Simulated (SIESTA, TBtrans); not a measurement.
# Transport through 5 atomic layers of GaAs(001), As-terminated, between Pt(100) leads (relaxed at zero bias, lead layers held), part 2 of 3

Aim: how much does the transmission of 5 atomic layers of GaAs(001), As-terminated, between Pt(100) leads (relaxed at zero bias, lead layers held) hang on the level of theory, and what does each level cost? The current runs along the third cell vector; the first and last atoms are layers of the leads.

SIESTA 5.4.2 and TBtrans 5.4.2; PBE, numerical atomic orbitals (DZP), PseudoDojo norm-conserving files converted to PSML; other levels are named step by step (the session's first sound run).

So far. Step 2 (Relaxing the channel): The path lists 5 of the run's 6 geometries; the energy of the last one is missing from the table. From the first geometry to the last the energy changes by -0.324 eV. Step 3 (Bulk run of the lead): SIESTA lists orbital radii in bohr. The longest on the lead's atoms, 6.39 bohr, is 3.38 Å, so two such orbitals overlap up to 6.77 Å; the nearest atoms of layers two apart are 10.12 Å apart.

**4. Self-consistent junction, 0 V, case PBE, DZP, periodic**

This step: PBE, numerical atomic orbitals (DZP), PseudoDojo norm-conserving files converted to PSML; periodic run of the junction (SIESTA 5.4.2).

System of this step: 5 atomic layers of GaAs(001), As-terminated, between Pt(100) leads as built, then relaxed. The cell holds 31 atoms: 26 Pt, 3 As and 2 Ga. Cell: a = 3.970 Å, b = 3.970 Å, c = 33.143 Å, α = 90.0°, β = 90.0°, γ = 90.0°. Regions: left electrode layer, 8 atoms (8 Pt); scattering region, 15 atoms (10 Pt, 3 As and 2 Ga); right electrode layer, 8 atoms (8 Pt). The structure's axis is c.

The junction runs as a periodic cell, and its Hamiltonian is saved for the transmission.

File DEV.fdf:

```
SystemLabel DEV
NumberOfAtoms 31
NumberOfSpecies 3
%block ChemicalSpeciesLabel
  1 78 Pt
  2 33 As
  3 31 Ga
%endblock ChemicalSpeciesLabel
LatticeConstant 1.0 Ang
%block LatticeVectors
  3.970000 0.000000 0.000000
  0.000000 3.970000 0.000000
  0.000000 0.000000 33.142624
%endblock LatticeVectors
AtomicCoordinatesFormat Ang
%block AtomicCoordinatesAndAtomicSpecies
  0.000000 0.000000 0.992500 1
  1.985000 1.985000 0.992500 1
  1.985000 0.000000 2.977500 1
  0.000000 1.985000 2.977500 1
  0.000000 0.000000 4.962500 1
  1.985000 1.985000 4.962500 1
  1.985000 0.000000 6.947500 1
  0.000000 1.985000 6.947500 1
  0.000000 0.000000 8.944893 1
  1.985000 1.985000 8.892939 1
  1.985000 0.000000 10.853846 1
  0.000000 1.985000 10.994607 1
  -0.000000 -0.000000 12.539251 2
  1.985000 0.000000 14.131068 3
  1.985000 1.985000 15.580886 2
  -0.000000 1.985000 17.028188 3
  -0.000000 -0.000000 18.616760 2
  1.985000 0.000000 20.165675 1
  0.000000 1.985000 20.306018 1
  0.000000 0.000000 22.218155 1
  1.985000 1.985000 22.269993 1
  1.985000 -0.000000 24.230332 1
  0.000000 1.985000 24.211135 1
  0.000000 0.000000 26.195124 1
  1.985000 1.985000 26.195124 1
  1.985000 0.000000 28.180124 1
  0.000000 1.985000 28.180124 1
  0.000000 0.000000 30.165124 1
  1.985000 1.985000 30.165124 1
  1.985000 0.000000 32.150124 1
  0.000000 1.985000 32.150124 1
%endblock AtomicCoordinatesAndAtomicSpecies
XC.Functional GGA
XC.Authors PBE
PAO.BasisSize DZP
PAO.EnergyShift 0.01 Ry
PAO.SplitNorm 0.15
Mesh.Cutoff 300 Ry
ElectronicTemperature 300 K
Spin non-polarized
MaxSCFIterations 200
SCF.MustConverge true
SCF.DM.Tolerance 0.0001
SCF.H.Tolerance 0.001 eV
SCF.Mixer.Method Pulay
SCF.Mixer.Weight 0.05
SCF.Mixer.History 10
WriteMullikenPop 1
%block kgrid.MonkhorstPack
  8 0 0 0.0
  0 8 0 0.0
  0 0 2 0.0
%endblock kgrid.MonkhorstPack
%block TS.Elecs
  Left
  Right
%endblock TS.Elecs
%block TS.Elec.Left
  HS ELEC.TSHS
  DM-init bulk
  chemical-potential Left
  semi-inf-direction -A3
  electrode-position 1
  bulk true
  Eta 0.0001 eV
  Out-of-core true
  tbt.Out-of-core false
%endblock TS.Elec.Left
%block TS.Elec.Right
  HS ELEC.TSHS
  DM-init bulk
  chemical-potential Right
  semi-inf-direction +A3
  electrode-position end -1
  bulk true
  Eta 0.0001 eV
  Out-of-core true
  tbt.Out-of-core false
%endblock TS.Elec.Right
%block TS.ChemPots
  Left
  Right
%endblock TS.ChemPots
%block TS.ChemPot.Left
  mu V/2
  contour.eq
    begin
      C-Left
      T-Left
    end
%endblock TS.ChemPot.Left
%block TS.Contour.C-Left
  part circle
  from -120.0 eV + V/2 to -10 kT + V/2
  points 40
  method g-legendre
%endblock TS.Contour.C-Left
%block TS.Contour.T-Left
  part tail
  from prev to inf
  points 10
  method g-fermi
%endblock TS.Contour.T-Left
%block TS.ChemPot.Right
  mu -V/2
  contour.eq
    begin
      C-Right
      T-Right
    end
%endblock TS.ChemPot.Right
%block TS.Contour.C-Right
  part circle
  from -120.0 eV - V/2 to -10 kT - V/2
  points 40
  method g-legendre
%endblock TS.Contour.C-Right
%block TS.Contour.T-Right
  part tail
  from prev to inf
  points 10
  method g-fermi
%endblock TS.Contour.T-Right
TS.Elecs.Neglect.Principal true
TS.Contours.Eq.Pole 2.5 eV
%block TS.Contours.nEq
  neq
%endblock TS.Contours.nEq
%block TS.Contour.nEq.neq
  part line
  from -|V|/2 - 5 kT to |V|/2 + 5 kT
  delta 0.02 eV
  method mid-rule
%endblock TS.Contour.nEq.neq
Diag.ParallelOverK true
SaveElectrostaticPotential true
DM.UseSaveDM true
SolutionMethod diagon
TS.HS.Save true
```

Command:

```bash
$ OMP_NUM_THREADS=1 mpirun -n 4 siesta DEV.fdf > periodic.scf0.out
```

Output:

```text
[set-up: chosen lines alone; mixer, timer, moment and ruler lines and repeats of a warning are left out throughout]
                           *  WELCOME TO SIESTA  *
reinit: Reading from file DEV.fdf
reinit: System Label: DEV
Semicore shell(s) with  8 electrons included in the valence for Pt
Semicore shell(s) with 10 electrons included in the valence for As
Semicore shell(s) with 10 electrons included in the valence for Ga
# WARNING: This information might be incomplete!
siesta: System type = bulk
initatomlists: Number of atoms, orbitals, and projectors:     31   584   922
redata: Spin configuration                          = none
redata: Mesh Cutoff                                 =   300.0000 Ry
redata: Max. number of SCF Iter                     =      200
Total number of electrons:   539.000000
siesta: k-grid: Number of k-points = 77
Attempting to read DM from file... Failed...
InitMesh: MESH = 48 x 48 x 360 = 829440
InitMesh: Mesh cutoff (required, used) =   300.000   326.087 Ry
[...]
iscf     Eharris(eV)        E_KS(eV)     FreeEng(eV)     dDmax    Ef(eV) dHmax(eV)
   scf:    1  -101862.186939  -104074.958660  -104075.053608  1.011084  0.268894224.339555
   scf:    2    -6370.225005   -75450.046064   -75450.082423  8.775863  0.639328**********
   scf:    3  -101649.935379  -104878.315499  -104878.390561  8.881754 -0.676689111.760772
   scf:    4  -103668.887475  -104824.404556  -104824.498923  0.533706 -0.645696118.518696
   scf:    5  -103805.345694  -104637.029005  -104637.110252  0.353140 -0.760717153.427570
   scf:    6  -105135.407650  -105144.386260  -105144.473814  0.276773 -0.849188 11.367992
   scf:    7  -105136.997299  -105147.667588  -105147.758476  0.139148 -1.048298 17.858770
   scf:    8  -105070.543864  -105125.995120  -105126.106125  0.307389 -1.791741 36.838826
   scf:    9  -105175.279860  -105156.195358  -105156.316211  0.104393 -2.007245 25.008597
   scf:   10  -104952.472195  -105086.483304  -105086.590828  0.146515 -2.282291 65.202672
   scf:   11  -105208.616068  -105172.150858  -105172.261271  0.088881 -2.282231 19.686488
   scf:   12  -105157.776140  -105175.821384  -105175.934370  0.047448 -2.287362 13.511385
   scf:   13  -105173.352452  -105179.061542  -105179.173304  0.032908 -2.313861  7.058441
   scf:   14  -105149.802861  -105171.847080  -105171.960207  0.043237 -2.339636 20.405471
   scf:   15  -105180.420067  -105180.089016  -105180.201358  0.028718 -2.359278  0.698451
   scf:   16  -105180.099203  -105180.111482  -105180.224091  0.004145 -2.362875  0.579648
   scf:   17  -105180.116966  -105180.115426  -105180.228132  0.001097 -2.364190  0.292516
   scf:   18  -105180.119983  -105180.118451  -105180.231530  0.004185 -2.368021  0.156730
   scf:   19  -105180.122789  -105180.121092  -105180.234490  0.006145 -2.373049  0.106948
   scf:   20  -105180.120618  -105180.121209  -105180.234651  0.001104 -2.374954  0.123210
   scf:   21  -105180.122016  -105180.121900  -105180.235482  0.002309 -2.375522  0.062960
   scf:   22  -105180.122119  -105180.122044  -105180.235629  0.000408 -2.375592  0.026106
   scf:   23  -105180.122121  -105180.122093  -105180.235704  0.000260 -2.375483  0.019512
   scf:   24  -105180.122177  -105180.122142  -105180.235767  0.000382 -2.375335  0.008771
   scf:   25  -105180.122156  -105180.122150  -105180.235792  0.000243 -2.375414  0.009051
   scf:   26  -105180.122147  -105180.122149  -105180.235806  0.000194 -2.375515  0.006688
   scf:   27  -105180.122112  -105180.122132  -105180.235818  0.000256 -2.375779  0.005872
   scf:   28  -105180.122124  -105180.122129  -105180.235819  0.000078 -2.375931  0.005274
   scf:   29  -105180.122092  -105180.122111  -105180.235823  0.000148 -2.376228  0.002701
   scf:   30  -105180.122070  -105180.122091  -105180.235825  0.000134 -2.376751  0.002052
   scf:   31  -105180.122083  -105180.122087  -105180.235825  0.000030 -2.376851  0.002194
   scf:   32  -105180.122086  -105180.122087  -105180.235825  0.000005 -2.376874  0.001657
   scf:   33  -105180.122088  -105180.122087  -105180.235825  0.000008 -2.376878  0.002450
   scf:   34  -105180.122085  -105180.122086  -105180.235825  0.000012 -2.376903  0.001943
   scf:   35  -105180.122085  -105180.122086  -105180.235825  0.000013 -2.376919  0.001519
   scf:   36  -105180.122087  -105180.122086  -105180.235825  0.000026 -2.376944  0.000844
SCF Convergence by DM+H criterion
max |DM_out - DM_in|         :     0.0000259482
max |H_out - H_in|      (eV) :     0.0008442798
SCF cycle converged after 36 iterations
[...]
siesta: E_KS(eV) =          -105180.1221
[...]
Max    0.313654    constrained
[...]
siesta: Final energy (eV):
siesta:  Band Struct. =  -17019.009388
siesta:       Kinetic =   35990.778390
siesta:       Hartree =   56709.109513
siesta:         Edftu =       0.000000
siesta:       Eso     =       0.000000
siesta:    Ext. field =       0.000000
siesta:         Exch. =  -18707.130462
siesta:         Corr. =   -1179.322461
siesta:     Bulk bias =       0.000000
siesta:   Exch.-corr. =  -19886.452923
siesta:  Ion-electron = -152333.615226
siesta:       Ion-ion =  -25659.941841
siesta:       Ekinion =       0.000000
siesta: D3 dispersion =       0.000000
siesta:         Total = -105180.122086
siesta:         Fermi =      -2.376944
siesta: Atomic forces (eV/Ang):
siesta:      1   -0.000000   -0.000000    0.044939
siesta:      2    0.000000    0.000000   -0.018035
siesta:      3   -0.000000    0.000000   -0.006526
siesta:      4   -0.000000    0.000000    0.061090
siesta:      5   -0.000000   -0.000000   -0.122813
siesta:      6    0.000000   -0.000000    0.126250
siesta:      7   -0.000000    0.000000   -0.063341
siesta:      8   -0.000000    0.000000   -0.313654
siesta:      9   -0.000000    0.000000   -0.023147
siesta:     10    0.000000    0.000000   -0.045789
siesta:     11    0.000000   -0.000000   -0.110059
siesta:     12   -0.000000   -0.000000   -0.016324
siesta:     13    0.000000   -0.000000    0.120550
siesta:     14   -0.000000   -0.000000   -0.086854
siesta:     15   -0.000000   -0.000000   -0.010972
siesta:     16    0.000000    0.000000    0.089264
siesta:     17   -0.000000    0.000000   -0.070679
siesta:     18   -0.000000   -0.000000   -0.007166
siesta:     19   -0.000000    0.000000    0.136105
siesta:     20   -0.000000    0.000000    0.041712
siesta:     21    0.000000    0.000000    0.054466
siesta:     22   -0.000000   -0.000000    0.077054
siesta:     23    0.000000    0.000000    0.062470
siesta:     24   -0.000000    0.000000    0.197328
siesta:     25   -0.000000    0.000000   -0.043859
siesta:     26   -0.000000    0.000000   -0.064004
siesta:     27   -0.000000    0.000000    0.017668
siesta:     28   -0.000000    0.000000   -0.052506
siesta:     29   -0.000000    0.000000    0.009499
siesta:     30    0.000000   -0.000000    0.014645
siesta:     31    0.000000    0.000000    0.000183
siesta: ----------------------------------------
siesta:    Tot   -0.000000   -0.000000   -0.002503
[...]
WARNING: BASIS_ENTHALPY and BASIS_HARRIS_ENTHALPY files are deprecated. They will be removed in future releases.
[...]
Mulliken Atomic Populations:
Atom #   charge [q] valence [e]  Species
     1    -0.000699   18.000699  Pt
     2     0.000189   17.999811  Pt
     3     0.000998   17.999002  Pt
     4    -0.000306   18.000306  Pt
     5     0.003258   17.996742  Pt
     6    -0.002278   18.002278  Pt
     7    -0.007156   18.007156  Pt
     8    -0.001602   18.001602  Pt
     9     0.000455   17.999545  Pt
    10    -0.047193   18.047193  Pt
    11     0.036444   17.963556  Pt
    12     0.203371   17.796629  Pt
    13     0.044701   14.955299  As
    14    -0.533150   13.533150  Ga
    15     0.608083   14.391917  As
    16    -0.536291   13.536291  Ga
    17     0.048374   14.951626  As
    18     0.200784   17.799216  Pt
    19     0.035350   17.964650  Pt
    20     0.002386   17.997614  Pt
    21    -0.045633   18.045633  Pt
    22    -0.002558   18.002558  Pt
    23    -0.007927   18.007927  Pt
    24     0.002809   17.997191  Pt
    25    -0.002629   18.002629  Pt
    26    -0.000433   18.000433  Pt
    27     0.001048   17.998952  Pt
    28    -0.000237   18.000237  Pt
    29     0.000633   17.999367  Pt
    30    -0.000363   18.000363  Pt
    31    -0.000431   18.000431  Pt
--------------------
 Total    -0.000000
[...]
Job completed
Job completed
```

Elapsed: 11 min, on 4 MPI ranks of Arm Neoverse V1, shared host; peak memory 1.5 GiB.

Numbers from this step:

* free energy: -105180.2358 eV
* Fermi energy: -2.377 eV
* orbitals: 584
* lead step: -1.44e-4 eV

This run is periodic; the leads' self-energies come in only at the next step. Counted from each run's Fermi level, the end layer's on-site energies lie 1.4e-4 eV from those of the bulk electrode, a small step on average.

**5. T(E) at 0 V, case PBE, DZP, periodic**

This step: PBE, numerical atomic orbitals (DZP), PseudoDojo norm-conserving files converted to PSML; Hamiltonian of the periodic cell between leads' self-energies (TBtrans 5.4.2).

With the Hamiltonian fixed, the transmission follows on an energy grid along the real axis; no further self-consistency is needed.

File TBT.fdf:

```
TS.Voltage 0 eV
TBT.HS DEV.TSHS
%block TBT.k
  14 0 0 0.0
  0 14 0 0.0
  0 0 1 0.0
%endblock TBT.k
%block TBT.Contour.line
  from -1.02 eV to 1.02 eV
  delta 0.04 eV
  method mid-rule
%endblock TBT.Contour.line
TBT.T.Bulk true
TBT.DOS.Gf true
TBT.T.Eig 0
TBT.Elecs.Eta 0.0001 eV
%include DEV.fdf
```

Command:

```bash
$ OMP_NUM_THREADS=1 mpirun -n 4 tbtrans TBT.fdf > periodic.tbt0.out
```

Output:

```text
[set-up: chosen lines alone; mixer, timer, moment and ruler lines and repeats of a warning are left out throughout]
                           *  WELCOME TO TBtrans  *
reinit: Reading from file TBT.fdf
reinit: System Label: DEV
tbt: Number of transport k-points = 100
tbt: Electronic temperature (reference)             =  300.0000 K
tbt: No applied bias
tbt:           >> Electrodes <<
tbt: >> Left
tbt:   Chemical shift                               =    0.000000 eV
tbt:   Electronic temperature                       =  300.000000 K
tbt:   Electrode self-energy imaginary Eta          =  0.1000E-03 eV
tbt: >> Right
tbt:   Chemical shift                               =    0.000000 eV
tbt:   Electronic temperature                       =  300.000000 K
tbt:   Electrode self-energy imaginary Eta          =  0.1000E-03 eV
ts:              >> TBtrans contour <<
 Left principal cell is perfect!
 Right principal cell is perfect!
Region (15): [A]-device
  [ 9 -- 23 ]
  [ 1 -- 8 ]
  [ 9 -- 14 ]
  [ 24 -- 31 ]
  [ 17 -- 23 ]
Region (3): [TRI] device region
tbt: [memory] sum of electrode and sparse: 13.015 MB
tbt: Estimated file size of DEV.TBT.nc: 11.430 MB
[...]
Currents (ensure entire Fermi function window):
Left -> Right, V [V] / I [A]:  0.00000     V /  0.00000     A
Left -> Right, V [V] / P [W]:  0.00000     V /  0.00000     W
```

Elapsed: 8.3 min, on 4 MPI ranks; peak memory 0.23 GiB.

Numbers from this step:

```yaml
transmission_at_the_fermi_level: 0.5253
open_channels_of_the_lead: 4.118
conductance: 0.5192 G₀
conductance_per_area: 2.55e14 S/m²
```

One spin. The transmission by energy, zero at the Fermi level:

energy (eV), transmission and a bar from the least value:
```
   -1.000      0.365 
   -0.960      0.393 ####
   -0.880      0.391 ####
   -0.840      0.406 ######
   -0.800      0.472 ###############
   -0.720      0.479 ################
   -0.680      0.466 ##############
   -0.640      0.486 #################
   -0.560      0.511 ####################
   -0.520      0.521 ######################
   -0.440      0.489 #################
   -0.400      0.509 ####################
   -0.360      0.554 ##########################
   -0.280      0.580 ##############################
   -0.240      0.547 #########################
   -0.200      0.547 #########################
   -0.120      0.539 ########################
   -0.080      0.523 ######################
   -0.040      0.492 ##################
    0.000      0.525 ######################
    0.040      0.533 #######################
    0.080      0.526 ######################
    0.120      0.506 ####################
    0.200      0.513 #####################
    0.240      0.471 ###############
    0.280      0.489 #################
    0.320      0.538 ########################
    0.360      0.449 ############
    0.400      0.452 ############
    0.440      0.430 #########
    0.520      0.452 ############
    0.560      0.448 ############
    0.640      0.471 ###############
    0.680      0.485 #################
    0.720      0.489 #################
    0.800      0.509 ####################
    0.840      0.502 ###################
    0.880      0.499 ###################
    0.960      0.504 ###################
    1.000      0.538 ########################
```

At the mean Fermi level; k in fractions of b1, b2. Transmission by k, the first 40 of 100 rows:

| k1 | k2 | weight | t |
| --- | --- | --- | --- |
| -0.4286 | 0 | 0.0102 | 0.8046 |
| -0.3571 | 0 | 0.0102 | 0.7912 |
| -0.2857 | 0 | 0.0102 | 0.8114 |
| -0.2143 | 0 | 0.0102 | 0.9225 |
| -0.1429 | 0 | 0.0102 | 0.8256 |
| -0.07143 | 0 | 0.0102 | 0.916 |
| 0 | 0 | 0.005102 | 1.193 |
| 0.5 | 0 | 0.005102 | 0.8248 |
| -0.4286 | 0.07143 | 0.0102 | 1.061 |
| -0.3571 | 0.07143 | 0.0102 | 1.091 |
| -0.2857 | 0.07143 | 0.0102 | 1.077 |
| -0.2143 | 0.07143 | 0.0102 | 0.6774 |
| -0.1429 | 0.07143 | 0.0102 | 0.1194 |
| -0.07143 | 0.07143 | 0.0102 | 0.8903 |
| 0 | 0.07143 | 0.0102 | 0.8963 |
| 0.07143 | 0.07143 | 0.0102 | 0.8903 |
| 0.1429 | 0.07143 | 0.0102 | 0.1194 |
| 0.2143 | 0.07143 | 0.0102 | 0.6774 |
| 0.2857 | 0.07143 | 0.0102 | 1.077 |
| 0.3571 | 0.07143 | 0.0102 | 1.091 |
| 0.4286 | 0.07143 | 0.0102 | 1.061 |
| 0.5 | 0.07143 | 0.0102 | 1.029 |
| -0.4286 | 0.1429 | 0.0102 | 0.5376 |
| -0.3571 | 0.1429 | 0.0102 | 0.2848 |
| -0.2857 | 0.1429 | 0.0102 | 0.8081 |
| -0.2143 | 0.1429 | 0.0102 | 0.8626 |
| -0.1429 | 0.1429 | 0.0102 | 0.2876 |
| -0.07143 | 0.1429 | 0.0102 | 0.1181 |
| 0 | 0.1429 | 0.0102 | 0.817 |
| 0.07143 | 0.1429 | 0.0102 | 0.1181 |
| 0.1429 | 0.1429 | 0.0102 | 0.2876 |
| 0.2143 | 0.1429 | 0.0102 | 0.8626 |
| 0.2857 | 0.1429 | 0.0102 | 0.8081 |
| 0.3571 | 0.1429 | 0.0102 | 0.2848 |
| 0.4286 | 0.1429 | 0.0102 | 0.5376 |
| 0.5 | 0.1429 | 0.0102 | 0.5004 |
| -0.4286 | 0.2143 | 0.0102 | 0.1034 |
| -0.3571 | 0.2143 | 0.0102 | 0.1274 |
| -0.2857 | 0.2143 | 0.0102 | 0.5924 |
| -0.2143 | 0.2143 | 0.0102 | 1.022 |

Mulliken DOS an atom, one spin over height of the atomic layer and energy from the Fermi level.

Ten even steps from '_' (0.09 states/eV) to '@' (1.23 states/eV), each cell a mean:
```
____________________
____________________
____________________
..________________..
____________________
....__________....__
....__________......
--::..______..::----
--::__________::--==
++::__________::==**
**--__________--++##
##--__________--**@@
%%--__________--##@@
%%==__________==##@@
##==__________==**##
**--__________--**++
**--__________--**++
**--__________--**++
++--__________--++--
++--__________==++--
++==__________==++==
++==__________==++==
```
Columns: height of the atomic layer (Å) from 8.92 to 24.2 (not evenly spaced); rows upwards: energy from the Fermi level (eV) from -1 to 1.

One spin. Table of open channels of the lead by energy, zero at the Fermi level:

| energy (eV) | open channels of the lead |
| --- | --- |
| -1.000 | 3.94 |
| -0.920 | 3.94 |
| -0.880 | 3.98 |
| -0.800 | 3.92 |
| -0.720 | 4.00 |
| -0.640 | 4.12 |
| -0.600 | 4.26 |
| -0.520 | 4.26 |
| -0.440 | 4.26 |
| -0.360 | 4.38 |
| -0.320 | 4.53 |
| -0.240 | 4.79 |
| -0.160 | 4.99 |
| -0.120 | 4.89 |
| -0.040 | 4.44 |
| 0.000 | 4.12 |
| 0.040 | 3.74 |
| 0.120 | 3.07 |
| 0.160 | 2.80 |
| 0.240 | 2.45 |
| 0.320 | 2.37 |
| 0.360 | 1.88 |
| 0.440 | 1.87 |
| 0.520 | 1.58 |
| 0.600 | 1.62 |
| 0.640 | 1.70 |
| 0.720 | 1.78 |
| 0.800 | 1.70 |
| 0.880 | 1.70 |
| 0.920 | 1.70 |
| 1.000 | 1.70 |

One spin; device region. Table of density of states, device by energy, zero at the Fermi level; read off at these points:

| energy (eV) | density of states, device (states/eV) |
| --- | --- |
| -1.000 | 7.08 |
| -0.960 | 7.44 |
| -0.920 | 6.68 |
| -0.880 | 7.13 |
| -0.800 | 6.82 |
| -0.720 | 6.68 |
| -0.640 | 7.25 |
| -0.600 | 7.48 |
| -0.560 | 8.38 |
| -0.520 | 7.72 |
| -0.440 | 7.39 |
| -0.360 | 7.89 |
| -0.320 | 8.74 |
| -0.240 | 9.78 |
| -0.200 | 10.00 |
| -0.160 | 9.37 |
| -0.120 | 8.51 |
| -0.040 | 8.73 |
| 0.000 | 7.78 |
| 0.040 | 7.65 |
| 0.120 | 6.58 |
| 0.160 | 6.19 |
| 0.240 | 5.53 |
| 0.320 | 5.69 |
| 0.360 | 4.07 |
| 0.440 | 3.17 |
| 0.520 | 2.81 |
| 0.600 | 2.47 |
| 0.640 | 2.53 |
| 0.720 | 2.79 |
| 0.800 | 2.40 |
| 0.880 | 2.15 |
| 0.920 | 2.16 |
| 1.000 | 2.54 |

The conductance is 0.519 G0. By hand: With G0 = 2e²/h = 77.48 µS, G = 0.519 × 77.48 µS = 40.2 µS, a resistance of 24.9 kΩ a cell. Per area that is a resistance of 0.00392 Ω µm², or 3.42 fΩ m² once the contact resistance of the lead's 4.101 channels (thermal mean) is taken off.

(Part 2 of 3 ends here.)

[Logs are printed without paths, hosts, clocks, repeated set-up lines and the standing remarks that a program may print on its own settings, such as how far it seeks lower states.]

[Hosts, paths, dates, database ids (printed as entryN), source tags and the programs' standing remarks are cut or masked in the printed files.]

[The hand estimate by Mott's formula is printed only where it lies within 25 % of the full integral.]
